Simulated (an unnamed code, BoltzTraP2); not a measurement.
# Carriers in Cu3SeI (invented, antiperovskite type), part 2 of 4

Aim: where do the bands of Cu3SeI (invented, antiperovskite type) have their extrema, how heavy are electrons and holes, and what Seebeck coefficient follows?

unnamed code; DFT PBEsol, scalar-relativistic, plane waves, PAW.

So far, gap on the ground-state mesh (eV): step 3 (rough relaxation) 0.414.

### Step 4. Relaxation

Band edges move by tens of meV for each per cent of volume, so cell and ions are relaxed before anything is read from the bands.

input.yaml reads:

```yaml
crystal:
  lattice:
    - [4.6440027945, 0.0, 0.0]
    - [0.0, 4.6440027945, 0.0]
    - [0.0, 0.0, 4.6440027945]
  atoms:
    - { symbol: I, position: [0.0, 0.0, 0.0] }
    - { symbol: Se, position: [0.5, 0.5, 0.5] }
    - { symbol: Cu, position: [0.5, 0.5, 0.0] }
    - { symbol: Cu, position: [0.5, 0.0, 0.5] }
    - { symbol: Cu, position: [0.0, 0.5, 0.5] }
kpoints:
  mp_grid: { grid: [8, 8, 8] }
hamiltonian:
  xc: pbesol
scf:
  occupations: { method: gaussian, width: 0.02 }
output:
  forces: true
  stress: true
  eigenvalues: true
  write_density: true
  write_potential: true
  elf: true
  volumetric_format: npy
relax:
  adjacent_minimum: "off"
  f_tol: 0.005
  max_steps: 80
  cell: { stress_tol: 0.05 }
```

Run with:

```bash
> dft run input.yaml --threads 4 --pin off --max-ram 9216MiB --backend cpu --events-out ev --progress --plain --runs-dir out
```

Numbers of over 12 decimals in the logs are rounded to 6 here.

The log of the run:

```text
[...]
Crystal: 5 atoms, lattice volume = 100.156 Å³
Basis set: ecut = 420 eV, 1935 PW (Γ), exchange–correlation on 64×64×64 points (8 copies of the dense FFT grid, shifted against one another)
Bands: 54, of which v1, the nominal top of the filled ones, is band 45 counted from 1 (44 counted from 0)
Symmetry: 48 space group operations
[...]
k-points: 35 of 512
[...]
SCF iter   1: F=—  HF=-32621.601068 eV  |F-HF|=—  |Δ(HF+E_count)|=         —  Δρ=9.23e-3  dr2=5.36e-2  ethr=1.77e-3  ⟨swp⟩=6.8  Hψ=7410  notcnv=0  defer=4
[...]
SCF iter   8: F=-32621.585805 eV  HF=-32621.585805 eV  |F-HF|=7.97e-8  |Δ(HF+E_count)|=   5.30e-8  Δρ=8.93e-6  dr2=7.99e-8  ethr=1.11e-10  ⟨swp⟩=12.1  Hψ=14792  notcnv=0
SCF 1 converged in 8 iterations: F = -32621.585805 eV  dr2 = 7.99e-8
[...]
relax step   1: F+E_penalty+E_count = -32621.58580508 eV  Δ(F+E_penalty+E_count) = +0.000e0 eV  max|allowed force component| = 7.607e-29 eV/Å  Δτ_max = 0.0000 Å  P = -0.097 GPa  Ω = 100.156 Å³  (8 SCF iters, dr2 threshold 1.00e-7 eV, accepted)
Crystal: 5 atoms, lattice volume = 100.057 Å³
[...]
SCF iter   5: F=-32621.585882 eV  HF=-32621.585882 eV  |F-HF|=8.28e-9  |Δ(HF+E_count)|=   3.34e-8  Δρ=2.84e-6  dr2=1.33e-8  ethr=2.63e-11  ⟨swp⟩=7.5  Hψ=12622  notcnv=0
SCF 2 converged in 5 iterations: F = -32621.585882 eV  dr2 = 1.33e-8
[...]
relax step   2: F+E_penalty+E_count = -32621.58588172 eV  Δ(F+E_penalty+E_count) = -7.664e-5 eV  max|allowed force component| = 2.593e-29 eV/Å  Δτ_max = 0.0000 Å  P = -0.031 GPa  Ω = 100.057 Å³  energy of the carried Pulay correction = +3.698e-5 eV  (5 SCF iters, dr2 threshold 2.37e-8 eV, accepted)
[...]
SCF iter   1: F=—  HF=-32621.585862 eV  |F-HF|=—  |Δ(HF+E_count)|=         —  Δρ=3.91e-6  dr2=1.42e-8  ethr=1.60e-7  ⟨swp⟩=3.2  Hψ=12295  notcnv=0
eigensolver tolerance schedule: the retry pair's looser diagonalisation over-reported the residual by 10167.58 of it (diagonalisation noise at 1.11 of the residual, at the tolerance the schedule requests for it); recorded, not acted on — ethr = c·dr2/N_el stays at c = 1.0e-1
[...]
SCF iter   2: F=—  HF=-32621.585844 eV  |F-HF|=—  |Δ(HF+E_count)|=   1.77e-5  Δρ=4.01e-6  dr2=1.05e-8  ethr=1.58e-11  ⟨swp⟩=3.1  Hψ=5016  notcnv=0
[...]
SCF iter   6: F=-32621.585844 eV  HF=-32621.585844 eV  |F-HF|=2.18e-11  |Δ(HF+E_count)|=  7.28e-12  Δρ=2.09e-7  dr2=2.58e-11  ethr=1.00e-12  ⟨swp⟩=6.7  Hψ=9298  notcnv=0
SCF 3 converged in 6 iterations: F = -32621.585844 eV  dr2 = 2.58e-11
relax step   3: F+E_penalty+E_count = -32621.58584388 eV  Δ(F+E_penalty+E_count) = +3.785e-5 eV  max|allowed force component| = 1.845e-29 eV/Å  Δτ_max = 0.0000 Å  P = -0.031 GPa  Ω = 100.057 Å³  stress off target by 3.05e-2 GPa  SCF on the basis re-selected at this cell (its energy is not comparable with the rows above)  (6 SCF iters)
[...]
SCF converged after 6 iterations
Free energy (F): -32621.585844 eV
[...]
Internal energy: -32621.585844 eV  (E = F + TS)
E sigma→0 (E₀):  -32621.585844 eV
Fermi energy:    10.842396 eV
[...]
--- Stress (GPa, compression-positive) ---
       -0.030533       0.000000       0.000000
        0.000000      -0.030533       0.000000
        0.000000       0.000000      -0.030533
  P = ⅓ Tr σ = -0.0305 GPa (-0.305 kbar)
--- Band table (eV; the first three rows and the last of 35) ---
  k-point 0: bands = [... 41 lower, 8.9443, 8.9443, 8.9443, 9.0754, 11.6107, 11.6107, 11.6283, 17.4980, ... 5 higher]
  k-point 1: bands = [... 41 lower, 9.0588, 9.0861, 9.0861, 9.1752, 11.6615, 11.9334, 12.1033, 16.5904, ... 5 higher]
  k-point 2: bands = [... 41 lower, 9.0251, 9.3607, 9.3607, 9.3971, 11.8123, 12.7743, 13.2894, 15.4010, ... 5 higher]
  k-point 34: bands = [... 41 lower, 8.9898, 9.6701, 9.6701, 9.6701, 15.5971, 15.5971, 15.5971, 16.4469, ... 5 higher]
--- Relaxed structure (2 steps of the walk, 2 accepted, 1 SCFs on fresh bases) ---
[...]
cell:  # Å, volume = 100.0569 Å³
    - [4.642470, 0, 0]
    - [0, 4.642470, 0.0]
    - [0, 0.0, 4.642470]
  atoms:
    - { symbol: I, position: [0, 0, 0] }
    - { symbol: Se, position: [0.5, 0.5, 0.5] }
    - { symbol: Cu, position: [0.5, 0.5, 0] }
    - { symbol: Cu, position: [0.5, 0, 0.5] }
    - { symbol: Cu, position: [0, 0.5, 0.5] }
```

Run time: 6.7 s. Hardware: 4 threads of Intel Xeon Platinum 8488C (Sapphire Rapids), shared host; peak memory 0.6 GiB.

Little changed from the start: no atom moved by 0.005 Å and no cell edge by 0.1 %.

Numbers from this step:

| Property | Result |
| --- | --- |
| free energy | -32621.5858 eV |
| pressure | -0.03053 GPa |
| energy per atom | -6524.3172 eV |
| volume per atom | 20.01 Å³ |
| gap on the ground-state mesh | 0.4137 eV |
| direct gap on the ground-state mesh | 0.4137 eV |

ELF in the ac plane at fractional y = 0.500, with atoms of Se and Cu within 0.2 Å of it. It is the smooth field of the valence electrons, not physical close to the nuclei.

Values, 14 rows by 14 columns, each cell a mean:
```
0.05 0.06 0.08 0.12 0.16 0.25 0.54 0.69 0.40 0.20 0.14 0.10 0.07 0.05
0.07 0.07 0.09 0.12 0.14 0.17 0.23 0.27 0.20 0.15 0.13 0.10 0.08 0.07
0.10 0.10 0.11 0.14 0.19 0.20 0.20 0.20 0.20 0.19 0.17 0.12 0.10 0.10
0.15 0.14 0.14 0.22 0.40 0.52 0.58 0.60 0.56 0.48 0.32 0.17 0.13 0.14
0.22 0.18 0.15 0.29 0.60 0.72 0.75 0.74 0.74 0.69 0.48 0.19 0.15 0.20
0.50 0.31 0.17 0.32 0.69 0.72 0.54 0.44 0.63 0.74 0.56 0.20 0.20 0.40
0.86 0.50 0.19 0.32 0.72 0.66 0.28 0.13 0.44 0.74 0.60 0.20 0.27 0.69
0.69 0.39 0.18 0.32 0.71 0.70 0.41 0.28 0.54 0.75 0.58 0.20 0.23 0.54
0.29 0.22 0.16 0.31 0.64 0.74 0.70 0.66 0.72 0.72 0.52 0.20 0.17 0.25
0.17 0.15 0.14 0.26 0.50 0.64 0.71 0.72 0.69 0.60 0.40 0.19 0.14 0.16
0.12 0.12 0.12 0.17 0.26 0.31 0.32 0.32 0.32 0.29 0.22 0.14 0.12 0.12
0.08 0.08 0.09 0.12 0.14 0.16 0.18 0.19 0.17 0.15 0.14 0.11 0.09 0.08
0.06 0.06 0.08 0.12 0.15 0.22 0.39 0.50 0.31 0.18 0.14 0.10 0.07 0.06
0.05 0.06 0.08 0.12 0.17 0.29 0.69 0.86 0.50 0.22 0.15 0.10 0.07 0.05
```
Columns run along a (4.6 Å), rows up along c (4.6 Å). Atoms in or near the plane, at fractional coordinates: Se at (0.50, 0.50), Cu at (0.50, 0.00), Cu at (0.00, 0.50).

Valence density in the ac plane at fractional y = 0.500, with atoms of Se and Cu within 0.2 Å of it. It is the smooth field of the valence electrons, not physical close to the nuclei.

Values in e/Å³, 14 rows by 14 columns, each cell a mean:
```
 0  0  0  0  0  4 19 32 11  2  0  0  0  0
 0  0  0  0  0  1  4  5  2  1  0  0  0  0
 0  0  0  0  0  0  1  1  1  0  0  0  0  0
 0  0  0  0  0  0  1  1  0  0  0  0  0  0
 2  1  0  0  0  1  1  2  1  1  0  0  1  2
17  6  1  0  1  2  8 12  5  1  0  1  2 11
54 17  2  1  1  4 21 35 12  2  1  1  5 32
32 11  2  0  1  3 13 21  8  1  1  1  4 19
 5  2  1  0  0  1  3  4  2  1  0  0  1  4
 1  0  0  0  0  0  1  1  1  0  0  0  0  0
 0  0  0  0  0  0  0  1  0  0  0  0  0  0
 0  0  0  0  0  1  2  2  1  0  0  0  0  0
 0  0  0  0  0  2 11 17  6  1  0  0  0  0
 0  0  0  0  1  5 32 54 17  2  0  0  0  0
```
Columns run along a (4.6 Å), rows up along c (4.6 Å). Atoms in or near the plane, at fractional coordinates: Se at (0.50, 0.50), Cu at (0.50, 0.00), Cu at (0.00, 0.50).

Electrostatic potential energy in the ac plane at fractional y = 0.500, with atoms of Se and Cu within 0.2 Å of it. With pseudopotentials it is smooth inside the atoms' cores, unlike the true potential.

Ten even steps from '0' (-42 eV) to '9' (15 eV), each cell a mean:
```
99997300158999
99998632479999
99999877899999
89999877899998
46898655679975
02687567668841
00486678757720
01586577657730
24788656568863
78999866789987
99999888899999
99999754689999
99998410269999
99997200048999
```
Columns run along a (4.6 Å; values clipped at the 3rd and 97th percentile), rows up along c (4.6 Å). Atoms in or near the plane, at fractional coordinates: Se at (0.50, 0.50), Cu at (0.50, 0.00), Cu at (0.00, 0.50).

### Step 5. Tighter thresholds

The runs that follow take small differences, which need a base closer to rest than an ordinary relaxation gives.

input.yaml reads:

```yaml
crystal:
  lattice:
    - [4.6424695251, 0.0, 0.0]
    - [0.0, 4.6424695251, 0.0]
    - [0.0, 0.0, 4.6424695251]
  atoms:
    - { symbol: I, position: [0.0, 0.0, 0.0] }
    - { symbol: Se, position: [0.5, 0.5, 0.5] }
    - { symbol: Cu, position: [0.5, 0.5, 0.0] }
    - { symbol: Cu, position: [0.5, 0.0, 0.5] }
    - { symbol: Cu, position: [0.0, 0.5, 0.5] }
kpoints:
  mp_grid: { grid: [8, 8, 8] }
hamiltonian:
  xc: pbesol
scf:
  occupations: { method: fixed }
output:
  forces: true
  stress: true
  eigenvalues: true
relax:
  adjacent_minimum: "off"
  f_tol: 0.001
  max_steps: 60
  cell: { stress_tol: 0.01 }
```

The log of the run:

```text
[...]
Crystal: 5 atoms, lattice volume = 100.057 Å³
Basis set: ecut = 420 eV, 1935 PW (Γ), exchange–correlation on 64×64×64 points (8 copies of the dense FFT grid, shifted against one another)
Bands: 54, of which v1, the nominal top of the filled ones, is band 45 counted from 1 (44 counted from 0)
Symmetry: 48 space group operations
[...]
k-points: 35 of 512
[...]
--- Relaxed structure (2 steps of the walk, 2 accepted, 1 SCFs on fresh bases) ---
[...]
cell:  # Å, volume = 100.0257 Å³
    - [4.641987, 0, 0]
    - [0, 4.641987, 0.0]
    - [0, 0.0, 4.641987]
  atoms:
    - { symbol: I, position: [0, 0, 0] }
    - { symbol: Se, position: [0.5, 0.5, 0.5] }
    - { symbol: Cu, position: [0.5, 0.5, 0] }
    - { symbol: Cu, position: [0.5, 0, 0.5] }
    - { symbol: Cu, position: [0, 0.5, 0.5] }
[key lines of the parts left out:]
SCF converged after 7 iterations
Free energy (F): -32621.585836 eV
Fermi energy:    10.640572 eV
P = ⅓ Tr σ = -0.0093 GPa (-0.093 kbar)
```

It took 6.6 s on 4 threads; peak memory 0.58 GiB.

Little changed from the start: no atom moved by 0.005 Å and no cell edge by 0.1 %.

Numbers from this step:

```
pressure                            : -0.009282 GPa
gap on the ground-state mesh        : 0.4136 eV
direct gap on the ground-state mesh : 0.4136 eV
```

### Step 6. Bands over the whole zone

Transport needs the bands over the whole zone. They are solved at fixed density on 12×12×12 points, with empty bands.

input.yaml reads:

```yaml
crystal:
  lattice:
    - [4.6419871192, 0.0, 0.0]
    - [0.0, 4.6419871192, 0.0]
    - [0.0, 0.0, 4.6419871192]
  atoms:
    - { symbol: I, position: [0.0, 0.0, 0.0] }
    - { symbol: Se, position: [0.5, 0.5, 0.5] }
    - { symbol: Cu, position: [0.5, 0.5, 0.0] }
    - { symbol: Cu, position: [0.5, 0.0, 0.5] }
    - { symbol: Cu, position: [0.0, 0.5, 0.5] }
kpoints:
  mp_grid: { grid: [8, 8, 8] }
  band_path:
    path:
      - [[0.0, 0.0, 0.0], [0.0, 0.5, 0.0], [0.5, 0.5, 0.0], [0.0, 0.0, 0.0], [0.5, 0.5, 0.5], [0.0, 0.5, 0.0]]
      - [[0.5, 0.5, 0.5], [0.5, 0.5, 0.0]]
    npoints: 8
hamiltonian:
  xc: pbesol
scf:
  occupations: { method: gaussian, width: 0.01 }
  n_extra_bands: 11
output:
  eigenvalues: true
  boltztrap: { nscf_kmesh: [12, 12, 12] }
checkpoint:
  read: start.run
  write: ck
  compress: false
  write_wavefunctions: false
  write_every: 100000
```

The log of the run:

```text
Warning: checkpoint.read: basis.xc_grid differs: saved 2, current 1 (points along each axis for each point of the dense box; where the key is left out runs that use forces, runs that use the stress, dielectric runs by a finite field, finite-displacement phonons, runs of phonons.displacement_patterns under a GGA or a meta-GGA, phonons by method: dfpt, dielectric runs by the response, runs on support functions, runs on [...]
[...]
Crystal: 5 atoms, lattice volume = 100.026 Å³
Basis set: ecut = 420 eV, 1935 PW (Γ)
Bands: 56, of which v1, the nominal top of the filled ones, is band 45 counted from 1 (44 counted from 0)
Symmetry: 48 space group operations
[...]
k-points: 35 of 512
[...]
SCF iter   3: F=-32621.585841 eV  HF=-32621.585841 eV  |F-HF|=5.09e-11  |Δ(HF+E_count)|=  1.38e-10  Δρ=3.98e-7  dr2=9.53e-11  ethr=1.00e-12  ⟨swp⟩=1.9  Hψ=4643  notcnv=0
SCF 1 converged in 3 iterations: F = -32621.585841 eV  dr2 = 9.53e-11
[...]
NSCF: frozen V_eff on 50 k-points
[...]
SCF converged after 3 iterations
Free energy (F): -32621.585841 eV
[...]
Internal energy: -32621.585841 eV  (E = F + TS)
E sigma→0 (E₀):  -32621.585841 eV
Fermi energy:    10.847436 eV
[...]
--- Band table (eV; the first three rows and the last of 35) ---
  k-point 0: bands = [... 41 lower, 8.9487, 8.9487, 8.9487, 9.0799, 11.6158, 11.6158, 11.6348, 17.5034, ... 7 higher]
  k-point 1: bands = [... 41 lower, 9.0633, 9.0907, 9.0907, 9.1799, 11.6666, 11.9388, 12.1097, 16.5957, ... 7 higher]
  k-point 2: bands = [... 41 lower, 9.0295, 9.3654, 9.3654, 9.4020, 11.8175, 12.7803, 13.2956, 15.4060, ... 7 higher]
  k-point 34: bands = [... 41 lower, 8.9942, 9.6748, 9.6748, 9.6748, 15.6031, 15.6031, 15.6031, 16.4536, ... 7 higher]
```

It took 5.1 s on 4 threads; peak memory 0.59 GiB.

The electronic bands at the labelled points (eV, zero at the Fermi level of the run; v1 is the highest filled band, c1 the lowest empty one):

```
    point     v4     v3     v2     v1    c1    c2    c3    c4
        Γ  -1.90  -1.90  -1.90  -1.77  0.77  0.77  0.79  6.66
  halfway  -1.82  -1.48  -1.48  -1.45  0.97  1.93  2.45  4.56
        X  -1.66  -1.35  -1.27  -1.27  1.32  3.25  3.29  4.78
  halfway  -1.41  -1.07  -0.93  -0.65  1.13  2.48  3.48  4.19
        M  -1.18  -0.83  -0.21  -0.21  0.21  1.04  3.47  3.47
  halfway  -1.62  -1.24  -1.17  -0.81  1.32  2.48  2.82  4.34
        Γ  -1.90  -1.90  -1.90  -1.77  0.77  0.77  0.79  6.66
  halfway  -1.78  -0.97  -0.97  -0.50  2.77  2.77  2.85  3.65
        R  -1.85  -1.17  -1.17  -1.17  4.76  4.76  4.76  5.61
  halfway  -1.65  -1.25  -0.56  -0.46  2.23  2.65  2.79  4.06
        X  -1.66  -1.35  -1.27  -1.27  1.32  3.25  3.29  4.78
jump to R  -1.85  -1.17  -1.17  -1.17  4.76  4.76  4.76  5.61
  halfway  -1.73  -1.24  -0.78  -0.78  2.40  3.01  3.96  3.96
        M  -1.18  -0.83  -0.21  -0.21  0.21  1.04  3.47  3.47
```

On this path the gap is direct, 0.41 eV, with the valence top at M and the conduction bottom at M.

### Step 7. Search between mesh points

An extremum need not lie on a mesh point. Small steps around each candidate give slope and curvature, and a Newton step moves towards the true extremum.

input.yaml, the sections that differ from step 6:

```yaml
kpoints:
  mp_grid: { grid: [8, 8, 8] }
output:
  eigenvalues: true
  eigenstates:
    kpoints:
      - [0.25, 0.333333333, 0.333333333]
      - [0.291666667, 0.333333333, 0.333333333]
      - [0.25, 0.375, 0.333333333]
      - [0.25, 0.333333333, 0.375]
      - [0.279462783, 0.362796116, 0.333333333]
      - [0.279462783, 0.303870551, 0.333333333]
      - [0.279462783, 0.333333333, 0.362796116]
      - [0.279462783, 0.333333333, 0.303870551]
      - [0.25, 0.362796116, 0.362796116]
      - [0.25, 0.362796116, 0.303870551]
      - [0.208333333, 0.333333333, 0.333333333]
      - [0.25, 0.291666667, 0.333333333]
      - [0.25, 0.333333333, 0.291666667]
      - [0.220537217, 0.303870551, 0.333333333]
      - [0.220537217, 0.362796116, 0.333333333]
      - [0.220537217, 0.333333333, 0.303870551]
      - [0.220537217, 0.333333333, 0.362796116]
      - [0.25, 0.303870551, 0.303870551]
      - [0.25, 0.303870551, 0.362796116]
# crystal, hamiltonian, scf, checkpoint: as in step 6
```

The log of the run:

```text
[...]
Crystal: 5 atoms, lattice volume = 100.026 Å³
Basis set: ecut = 420 eV, 1935 PW (Γ)
Bands: 56, of which v1, the nominal top of the filled ones, is band 45 counted from 1 (44 counted from 0)
Symmetry: 48 space group operations
[...]
k-points: 35 of 512
[...]
SCF iter   3: F=-32621.585841 eV  HF=-32621.585841 eV  |F-HF|=5.09e-11  |Δ(HF+E_count)|=  1.38e-10  Δρ=3.98e-7  dr2=9.53e-11  ethr=1.00e-12  ⟨swp⟩=1.9  Hψ=4643  notcnv=0
SCF 1 converged in 3 iterations: F = -32621.585841 eV  dr2 = 9.53e-11
[...]
SCF converged after 3 iterations
Free energy (F): -32621.585841 eV
[...]
Internal energy: -32621.585841 eV  (E = F + TS)
E sigma→0 (E₀):  -32621.585841 eV
Fermi energy:    10.847436 eV
[...]
--- Band table (eV; the first three rows and the last of 35) ---
  k-point 0: bands = [... 41 lower, 8.9487, 8.9487, 8.9487, 9.0799, 11.6158, 11.6158, 11.6348, 17.5034, ... 7 higher]
  k-point 1: bands = [... 41 lower, 9.0633, 9.0907, 9.0907, 9.1799, 11.6666, 11.9388, 12.1097, 16.5957, ... 7 higher]
  k-point 2: bands = [... 41 lower, 9.0295, 9.3654, 9.3654, 9.4020, 11.8175, 12.7803, 13.2956, 15.4060, ... 7 higher]
  k-point 34: bands = [... 41 lower, 8.9942, 9.6748, 9.6748, 9.6748, 15.6031, 15.6031, 15.6031, 16.4536, ... 7 higher]
```

Run time: 2.3 s. Hardware: 4 threads; peak memory 0.56 GiB.

### Step 8. Search between mesh points

input.yaml, the sections that differ from step 7:

```yaml
output:
  eigenvalues: true
  eigenstates:
    kpoints:
      - [0.293821226, 0.301821826, 0.301821826]
      - [0.307710115, 0.301821826, 0.301821826]
      - [0.293821226, 0.315710715, 0.301821826]
      - [0.293821226, 0.301821826, 0.315710715]
      - [0.303642154, 0.311642754, 0.301821826]
      - [0.303642154, 0.292000899, 0.301821826]
      - [0.303642154, 0.301821826, 0.311642754]
      - [0.303642154, 0.301821826, 0.292000899]
      - [0.293821226, 0.311642754, 0.311642754]
      - [0.293821226, 0.311642754, 0.292000899]
      - [0.279932337, 0.301821826, 0.301821826]
      - [0.293821226, 0.287932938, 0.301821826]
      - [0.293821226, 0.301821826, 0.287932938]
      - [0.284000299, 0.292000899, 0.301821826]
      - [0.284000299, 0.311642754, 0.301821826]
      - [0.284000299, 0.301821826, 0.292000899]
      - [0.284000299, 0.301821826, 0.311642754]
      - [0.293821226, 0.292000899, 0.292000899]
      - [0.293821226, 0.292000899, 0.311642754]
# crystal, kpoints, hamiltonian, scf, checkpoint: as in step 7
```

The log of the run:

```text
[...]
Crystal: 5 atoms, lattice volume = 100.026 Å³
Basis set: ecut = 420 eV, 1935 PW (Γ)
Bands: 56, of which v1, the nominal top of the filled ones, is band 45 counted from 1 (44 counted from 0)
Symmetry: 48 space group operations
[...]
k-points: 35 of 512
[...]
--- Band table (eV; the first three rows and the last of 35) ---
  k-point 0: bands = [... 41 lower, 8.9487, 8.9487, 8.9487, 9.0799, 11.6158, 11.6158, 11.6348, 17.5034, ... 7 higher]
  k-point 1: bands = [... 41 lower, 9.0633, 9.0907, 9.0907, 9.1799, 11.6666, 11.9388, 12.1097, 16.5957, ... 7 higher]
  k-point 2: bands = [... 41 lower, 9.0295, 9.3654, 9.3654, 9.4020, 11.8175, 12.7803, 13.2956, 15.4060, ... 7 higher]
  k-point 34: bands = [... 41 lower, 8.9942, 9.6748, 9.6748, 9.6748, 15.6031, 15.6031, 15.6031, 16.4536, ... 7 higher]
[key lines of the parts left out:]
SCF converged after 3 iterations
Free energy (F): -32621.585841 eV
Fermi energy:    10.847436 eV
```

The job ended after 2.3 s (4 threads; peak memory 0.56 GiB).

(Continued in part 3 of 4.)

[Launcher and loader lines and one remark on files are left out of these logs.]

[Logs are printed without paths, hosts, clocks, repeated set-up lines and the standing remarks that a program may print on its own settings, such as how far it seeks lower states.]

[Hosts, paths, dates, database ids (printed as entryN), source tags and the programs' standing remarks are cut or masked in the printed files.]
